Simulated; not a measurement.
**How the conductance of NbC/SiC/NbC changes with thickness**

Aim: the conductance of NbC/SiC/NbC junctions as the barrier thickens. Both electrodes are NbC rock salt(111); the barrier is SiC zinc blende(111) (whole bilayers). In the first transport cell, after relaxation, the nearest pair of electrode and barrier is Nb–C at 2.18 Å, along the normal, at the lower face and Nb–Si at 3.02 Å, at a slant, at the upper one. All share a net of side 3.14 Å, which strains the lower electrode by -1.3 % and the barrier by +1.4 %, against typed lattice constants near PBE's. The first steps treat the bulk electrodes alone.

Method: PBE DFT, plane waves, PAW files, in the first sound run; inputs show where later runs differ.

**1. The structure**

It takes space group R-3m (No. 166, trigonal). The conventional cell has a = 3.140 Å, b = 3.140 Å, c = 7.866 Å, α = 90.00°, β = 90.00°, γ = 120.00°. Nb has 6 C at 2.24 Å nearest. Nearest to C lie 6 Nb at 2.24 Å. Farther neighbours are not listed.

**2. The strained electrode**

The electrode is held to the junction's net and relaxed along the normal; its spacing is used for the ideal lead layers.

input.yaml

```yaml
crystal:
  lattice:
    - [3.14, 0.0, 0.0]
    - [-1.57, 2.7193197679, 0.0]
    - [0.0, 0.0, 7.8662102233]
  atoms:
    - { symbol: Nb, position: [0.0, 0.0, 0.0] }
    - { symbol: C, position: [0.3333333333, 0.6666666667, 0.1666666667] }
    - { symbol: Nb, position: [0.6666666667, 0.3333333333, 0.3333333333] }
    - { symbol: C, position: [0.0, 0.0, 0.5] }
    - { symbol: Nb, position: [0.3333333333, 0.6666666667, 0.6666666667] }
    - { symbol: C, position: [0.6666666667, 0.3333333333, 0.8333333333] }
kpoints:
  mp_grid: { grid: [12, 12, 4] }
scf:
  occupations: { method: fermi_dirac, width: 0.1 }
  max_iter: 150
hamiltonian:
  xc: pbe
relax:
  f_tol: 0.01
  max_steps: 40
  cell: { fix: [a, b, angles] }
```

On the command line:

```sh
> dft run input.yaml --threads 4 --pin off --max-ram 10240MiB --backend cpu --events-out ev --progress --plain --runs-dir out
```

Numbers of over 12 decimals in the logs are rounded to 6 here.

The log of the run:

```text
Engine: dft, aarch64-unknown-linux-gnu
Pseudopotentials: kind: paw
Pseudopotential: Nb, paw, valence charge 13, recommended cutoff 420 eV (normal), Nb.paw
Pseudopotential: C, paw, valence charge 4, recommended cutoff 420 eV (normal), C.paw
Functional definition: PBE
  parameter kappa = 0.804
  parameter beta = 0.066725
  exchange = pbe_x(kappa = kappa, mu = beta*pi^2/3)
  correlation = pbe_c(beta = beta)
Crystal: 6 atoms, lattice volume = 67.167 Å³
Basis set: ecut = 420 eV, 1299 PW (Γ), exchange–correlation on 48×48×108 points (8 copies of the dense FFT grid, shifted against one another)
Bands: 32, of which v1, the nominal top of the filled ones, is band 26 counted from 1 (25 counted from 0)
Symmetry: 36 space group operations
Space group: R-3m (ITA 166), of the structure as read, at distance tolerance 4.1e-5 Å
k-points: 69 of 576
Non-local potential: Nb, projectors of the file, l = 0: 3, l = 1: 2, l = 2: 2, l = 3: 1
Non-local potential: C, projectors of the file, l = 0: 2, l = 1: 2, l = 2: 1
PAW form: soft (Blöchl's): semilocal exchange-correlation on the pseudo side does not see the compensation charge
PAW one-centre angular grid: Nb, 590 points (default); XC on 64 Gauss nodes
PAW one-centre angular grid: C, 110 points (default); XC on 64 Gauss nodes
Initial density: superposition of atomic densities (neutral atoms: chi_scale 0, normalization atom), corrected by the library's trained network
Initial wavefunctions: pseudopotential atomic-orbital guess
Functional: x = pbe(κ = 0.804, μ = 0.219515), c = pbe(β = 0.066725)
SCF iter   1: F=—  HF=-14412.957569 eV  |F-HF|=—  |Δ(HF+E_count)|=         —  Δρ=4.20e-3  dr2=1.48e-2  ethr=1.77e-3  ⟨swp⟩=5.0  Hψ=8896  notcnv=0
preconditioner: auto → Kerker (q_TF=auto, 2.606 Å⁻¹)  [metal: Δε(μ)=0.023 eV  Ē_g=7.535 eV  σ=0.100 eV  W_gap=0.06  n_scr=24 (ndim 8)  ℏωp=23.5 eV  f_vac=0.000  D(μ)=2.32/eV (n_scr^D=24)]
SCF iter   2: F=—  HF=-14412.953518 eV  |F-HF|=—  |Δ(HF+E_count)|=   4.05e-3  Δρ=1.09e-3  dr2=5.01e-4  ethr=2.91e-5  ⟨swp⟩=2.1  Hψ=3385  notcnv=0
SCF iter   3: F=—  HF=-14412.953586 eV  |F-HF|=—  |Δ(HF+E_count)|=   6.79e-5  Δρ=5.12e-4  dr2=7.38e-5  ethr=9.82e-7  ⟨swp⟩=2.0  Hψ=2843  notcnv=0
SCF iter   4: F=—  HF=-14412.953687 eV  |F-HF|=—  |Δ(HF+E_count)|=   1.00e-4  Δρ=6.92e-5  dr2=2.19e-6  ethr=1.45e-7  ⟨swp⟩=2.9  Hψ=3850  notcnv=0
iter 5 did not close the SCF: its close was put off for the readings that it lacked (scf_convergence_deferred on its scf_iter line)
SCF iter   5: F=-14412.953688 eV  HF=-14412.953688 eV  |F-HF|=9.31e-9  |Δ(HF+E_count)|=   1.06e-6  Δρ=1.26e-5  dr2=4.63e-8  ethr=4.29e-9  ⟨swp⟩=2.1  Hψ=3135  notcnv=0
SCF iter   6: F=-14412.953688 eV  HF=-14412.953688 eV  |F-HF|=1.61e-9  |Δ(HF+E_count)|=   1.30e-8  Δρ=2.27e-6  dr2=3.75e-9  ethr=9.08e-11  ⟨swp⟩=1.8  Hψ=6662  notcnv=0
SCF 1 converged in 6 iterations: F = -14412.953688 eV  dr2 = 3.75e-9
  greatest PAW one-centre occupation: 0.998 electrons in one spin orbital (limit 2), on the Nb atom at site 4 (counted from 0), in its partial waves of l = 0
relax step   1: F+E_penalty+E_count = -14412.95368768 eV  Δ(F+E_penalty+E_count) = +0.000e0 eV  max|allowed force component| = 2.828e-26 eV/Å  Δτ_max = 0.0000 Å  P = +2.369 GPa  Ω = 67.167 Å³  fix = [a, b, alpha, beta, gamma]  reactions: a +5.049, b +5.049 GPa  (6 SCF iters, dr2 threshold 1.00e-7 eV, accepted)
Crystal: 6 atoms, lattice volume = 66.447 Å³
Basis set: ecut = 420 eV, 1275 PW (Γ), exchange–correlation on 48×48×108 points (8 copies of the dense FFT grid, shifted against one another)
Initial density: handed on by an earlier stage of this run
Initial wavefunctions: those handed on with the density
iter 1 solved again at ethr=1.29e-5 eV; its pass at ethr=3.10e-3 eV (dr2=6.56e-3 eV) is discarded
SCF iter   1: F=—  HF=-14412.956511 eV  |F-HF|=—  |Δ(HF+E_count)|=         —  Δρ=2.86e-3  dr2=6.77e-3  ethr=1.29e-5  ⟨swp⟩=1.6  Hψ=11265  notcnv=0
preconditioner: auto → Kerker (q_TF=auto, 2.611 Å⁻¹)  [metal: Δε(μ)=0.006 eV  Ē_g=7.596 eV  σ=0.100 eV  W_gap=0.01  n_scr=24 (ndim 8)  ℏωp=23.7 eV  f_vac=0.000  D(μ)=2.24/eV (n_scr^D=24)]
SCF iter   2: F=—  HF=-14412.955048 eV  |F-HF|=—  |Δ(HF+E_count)|=   1.46e-3  Δρ=7.06e-4  dr2=2.41e-4  ethr=1.29e-5  ⟨swp⟩=2.0  Hψ=3086  notcnv=0
SCF iter   3: F=—  HF=-14412.955049 eV  |F-HF|=—  |Δ(HF+E_count)|=   1.08e-6  Δρ=3.26e-4  dr2=4.07e-5  ethr=4.73e-7  ⟨swp⟩=2.0  Hψ=2803  notcnv=0
SCF iter   4: F=—  HF=-14412.955046 eV  |F-HF|=—  |Δ(HF+E_count)|=   2.94e-6  Δρ=4.07e-5  dr2=7.60e-7  ethr=7.99e-8  ⟨swp⟩=2.4  Hψ=3816  notcnv=0
SCF iter   5: F=-14412.955046 eV  HF=-14412.955046 eV  |F-HF|=9.95e-10  |Δ(HF+E_count)|=   1.38e-7  Δρ=5.25e-6  dr2=1.32e-8  ethr=1.18e-9  ⟨swp⟩=4.0  Hψ=6632  notcnv=0
SCF 2 converged in 5 iterations: F = -14412.955046 eV  dr2 = 1.32e-8
relax step   2: F+E_penalty+E_count = -14412.95504647 eV  Δ(F+E_penalty+E_count) = -1.359e-3 eV  max|allowed force component| = 7.573e-27 eV/Å  Δτ_max = 0.0000 Å  P = +5.780 GPa  Ω = 66.447 Å³  energy of the carried Pulay correction = +1.054e-3 eV  fix = [a, b, alpha, beta, gamma]  reactions: a +7.219, b +7.219 GPa  (5 SCF iters, dr2 threshold 6.00e-7 eV, accepted)
Crystal: 6 atoms, lattice volume = 66.801 Å³
iter 1 solved again at ethr=3.79e-6 eV; its pass at ethr=3.10e-3 eV (dr2=1.93e-3 eV) is discarded
SCF iter   1: F=—  HF=-14412.958022 eV  |F-HF|=—  |Δ(HF+E_count)|=         —  Δρ=1.42e-3  dr2=1.68e-3  ethr=3.79e-6  ⟨swp⟩=2.1  Hψ=10953  notcnv=0
preconditioner: auto → Kerker (q_TF=auto, 2.608 Å⁻¹)  [metal: Δε(μ)=0.006 eV  Ē_g=7.545 eV  σ=0.100 eV  W_gap=0.01  n_scr=24 (ndim 8)  ℏωp=23.6 eV  f_vac=0.000  D(μ)=2.30/eV (n_scr^D=24)]
SCF iter   2: F=—  HF=-14412.957660 eV  |F-HF|=—  |Δ(HF+E_count)|=   3.62e-4  Δρ=3.48e-4  dr2=5.83e-5  ethr=3.29e-6  ⟨swp⟩=2.0  Hψ=3100  notcnv=0
SCF iter   3: F=—  HF=-14412.957688 eV  |F-HF|=—  |Δ(HF+E_count)|=   2.82e-5  Δρ=1.61e-4  dr2=1.00e-5  ethr=1.14e-7  ⟨swp⟩=2.0  Hψ=2851  notcnv=0
SCF iter   4: F=-14412.957687 eV  HF=-14412.957687 eV  |F-HF|=1.05e-8  |Δ(HF+E_count)|=   7.24e-7  Δρ=2.03e-5  dr2=1.73e-7  ethr=1.18e-9  ⟨swp⟩=2.9  Hψ=9032  notcnv=0
SCF 3 converged in 4 iterations: F = -14412.957687 eV  dr2 = 1.73e-7
relax step   3: F+E_penalty+E_count = -14412.95768735 eV  Δ(F+E_penalty+E_count) = -2.641e-3 eV  max|allowed force component| = 8.605e-26 eV/Å  Δτ_max = 0.0000 Å  P = +4.076 GPa  Ω = 66.801 Å³  energy of the carried Pulay correction = +5.334e-4 eV  fix = [a, b, alpha, beta, gamma]  reactions: a +6.131, b +6.131 GPa  (4 SCF iters, dr2 threshold 6.00e-7 eV, accepted)
[...]
relax step   4: F+E_penalty+E_count = -14412.95712651 eV  Δ(F+E_penalty+E_count) = +5.608e-4 eV  max|allowed force component| = 1.602e-26 eV/Å  Δτ_max = 0.0000 Å  P = +4.067 GPa  Ω = 66.801 Å³  fix = [a, b, alpha, beta, gamma]  reactions: a +6.127, b +6.127 GPa  stress off target by 5.19e-2 GPa on what of the cell is left free  SCF on the basis re-selected at this cell (its energy is not comparable with the rows above)  (5 SCF iters)
[...]
relax step   5: F+E_penalty+E_count = -14412.95713688 eV  Δ(F+E_penalty+E_count) = -1.037e-5 eV  max|allowed force component| = 1.589e-26 eV/Å  Δτ_max = 0.0000 Å  P = +4.097 GPa  Ω = 66.795 Å³  energy of the carried Pulay correction = +9.339e-6 eV  fix = [a, b, alpha, beta, gamma]  reactions: a +6.146, b +6.146 GPa  (3 SCF iters, dr2 threshold 6.74e-9 eV, accepted)
iter 1 solved again at ethr=3.19e-8 eV; its pass at ethr=3.10e-3 eV (dr2=1.63e-5 eV) is discarded
SCF iter   1: F=—  HF=-14412.957086 eV  |F-HF|=—  |Δ(HF+E_count)|=         —  Δρ=2.96e-6  dr2=3.25e-9  ethr=3.19e-8  ⟨swp⟩=3.0  Hψ=15132  notcnv=0
SCF iter   2: F=—  HF=-14412.957122 eV  |F-HF|=—  |Δ(HF+E_count)|=   3.68e-5  Δρ=1.72e-6  dr2=1.12e-9  ethr=6.37e-12  ⟨swp⟩=2.5  Hψ=4167  notcnv=0
SCF iter   3: F=—  HF=-14412.957122 eV  |F-HF|=—  |Δ(HF+E_count)|=  5.46e-12  Δρ=4.10e-7  dr2=7.15e-11  ethr=2.20e-12  ⟨swp⟩=2.8  Hψ=3920  notcnv=0
SCF iter   4: F=-14412.957122 eV  HF=-14412.957122 eV  |F-HF|=1.09e-11  |Δ(HF+E_count)|=  3.64e-12  Δρ=1.30e-7  dr2=4.17e-12  ethr=1.00e-12  ⟨swp⟩=4.0  Hψ=6484  notcnv=0
SCF 6 converged in 4 iterations: F = -14412.957122 eV  dr2 = 4.17e-12
relax step   6: F+E_penalty+E_count = -14412.95712234 eV  Δ(F+E_penalty+E_count) = +1.454e-5 eV  max|allowed force component| = 1.554e-26 eV/Å  Δτ_max = 0.0000 Å  P = +4.097 GPa  Ω = 66.795 Å³  fix = [a, b, alpha, beta, gamma]  reactions: a +6.146, b +6.146 GPa  stress off target by 8.32e-4 GPa on what of the cell is left free  SCF on the basis re-selected at this cell (its energy is not comparable with the rows above)  (4 SCF iters)
basis re-selected at this cell: Δ(F+E_penalty+E_count) = +1.454e-5 eV, ΔP = +0.000 GPa vs the last step (what re-selecting the basis moved, of the pressure what is left beyond the Pulay correction that the steps carried, after the strain that the cell walked since its last selection, with what the two solves' SCF thresholds leave and, on support functions, any second-order correction that the steps lacked; it is no m [...]
SCF converged after 4 iterations
Free energy (F): -14412.957122 eV
Harris-Foulkes:  -14412.957122 eV  (|F-HF|=1.09e-11)
Internal energy: -14412.882602 eV  (E = F + TS)
E sigma→0 (E₀):  -14412.919862 eV
Entropy (-TS):   -0.074520 eV (-12.420 meV/atom)
Fermi energy:    18.863798 eV
--- Per-component energies (eV) ---
  E_band       = -95.974590
  E_kinetic    = 1454.862507
  E_local      = -2096.969341  (includes V_loc(G=0)·N_el)
  E_nonlocal   = 431.534006
  E_hartree    = 638.369321
  E_xc         = -675.987862
  E_vxc        = -824.609850  (∫ρ·V_xc dr)
  E_paw        = -9514.067533  (= ΣΔE_a)
  E_vpaw       = -337.530609  (= ΣTr[D̂ρ^β])
  E_aug_tail   = 0.000037  (compensation charges beyond the density's cutoff)
  E_ewald      = -4650.623736
  E_smearing   = -0.074520  (= −TS)
  E_closure    = 0.000000  (closes the sum)
  Σ components = -14412.957122   (vs F -14412.957122, Δ=0.00e0)
--- Forces (eV/Å), atoms counted from 1 ---
  atom   1  Nb     0.00000000     0.00000000     0.00000000
  atom   2  C     -0.00000000     0.00000000     0.00000000
  atom   3  Nb    -0.00000000    -0.00000000    -0.00000000
  atom   4  C      0.00000000     0.00000000     0.00000000
  atom   5  Nb    -0.00000000     0.00000000     0.00000000
  atom   6  C      0.00000000    -0.00000000    -0.00000000
  max |Σ_I F_I| component: 1.07e-26 eV/Å
--- Stress (GPa, compression-positive) ---
        6.145750       0.000000       0.000000
        0.000000       6.145750      -0.000000
        0.000000      -0.000000      -0.000832
  P = ⅓ Tr σ = 4.0969 GPa (40.969 kbar)
--- Relaxed structure (4 steps of the walk, 4 accepted, 2 SCFs on fresh bases) ---
  F+E_penalty+E_count = -14412.95712234 eV   max|allowed force component| = 1.554e-26 eV/Å   (the final SCF, on the basis selected at the relaxed cell)
  cell:  # Å, volume = 66.7952 Å³
    - [3.140000, 0, 0]
    - [-1.570000, 2.719320, 0]
    - [0, 0, 7.822673]
  atoms:
    - { symbol: Nb, position: [0, 0, 0] }
    - { symbol: C, position: [0.333333, 0.666667, 0.166667] }
    - { symbol: Nb, position: [0.666667, 0.333333, 0.333333] }
    - { symbol: C, position: [0, 0, 0.500000] }
    - { symbol: Nb, position: [0.333333, 0.666667, 0.666667] }
    - { symbol: C, position: [0.666667, 0.333333, 0.833333] }
```

The job ended after 7.5 s (4 threads of Arm Neoverse V2, shared host; peak memory 0.45 GiB; 28 s of CPU time).

Relaxation path:

```
step  energy less that of the first step (eV)  largest force component (eV/Å)  pressure (GPa)  volume (Å³)
   1                                   0.0000                          0.0000            2.37        67.17
   2                                  -0.0014                          0.0000            5.78        66.45
   3                                  -0.0040                          0.0000            4.08        66.80
  4*                                  -0.0034                          0.0000            4.07        66.80
   5                                  -0.0034                          0.0000            4.10        66.80
  6*                                  -0.0034                          0.0000            4.10        66.80
```

Relaxation steps marked * repeat the geometry before them on a plane-wave basis chosen anew for their cell, so energy and pressure can jump there.

Forces are held to the 36 operations that the run works with; a distortion that breaks them can't arise in this run.

```
conventional cell, symmetrised  before  after  change
                         a (Å)   3.140  3.140  +0.0 %
                         b (Å)   3.140  3.140  +0.0 %
                         c (Å)   7.866  7.823  -0.6 %
              volume (Å³/atom)   11.19  11.13  -0.6 %
```

Final coordinates:

```cif
data_structure
_symmetry_space_group_name_H-M 'P 1'
_symmetry_Int_Tables_number 1
_cell_length_a 3.1400
_cell_length_b 3.1400
_cell_length_c 7.8227
_cell_angle_alpha 90.000
_cell_angle_beta 90.000
_cell_angle_gamma 120.000
_cell_volume 66.80
loop_
_atom_site_label
_atom_site_type_symbol
_atom_site_fract_x
_atom_site_fract_y
_atom_site_fract_z
_atom_site_occupancy
Nb1 Nb 0.00000 0.00000 0.00000 1
C2 C 0.33333 0.66667 0.16667 1
Nb3 Nb 0.66667 0.33333 0.33333 1
C4 C 0.00000 0.00000 0.50000 1
Nb5 Nb 0.33333 0.66667 0.66667 1
C6 C 0.66667 0.33333 0.83333 1
```

This step gave:

```
free energy  : -14412.9571 eV
Fermi energy : 18.86 eV
pressure     : 4.097 GPa
```

(Continued in part 2 of 6.)

[Logs are printed without paths, hosts, clocks, repeated set-up lines and the standing remarks that a program may print on its own settings, such as how far it seeks lower states.]

[Hosts, paths, dates, database ids (printed as entryN), source tags and the programs' standing remarks are cut or masked in the printed files.]
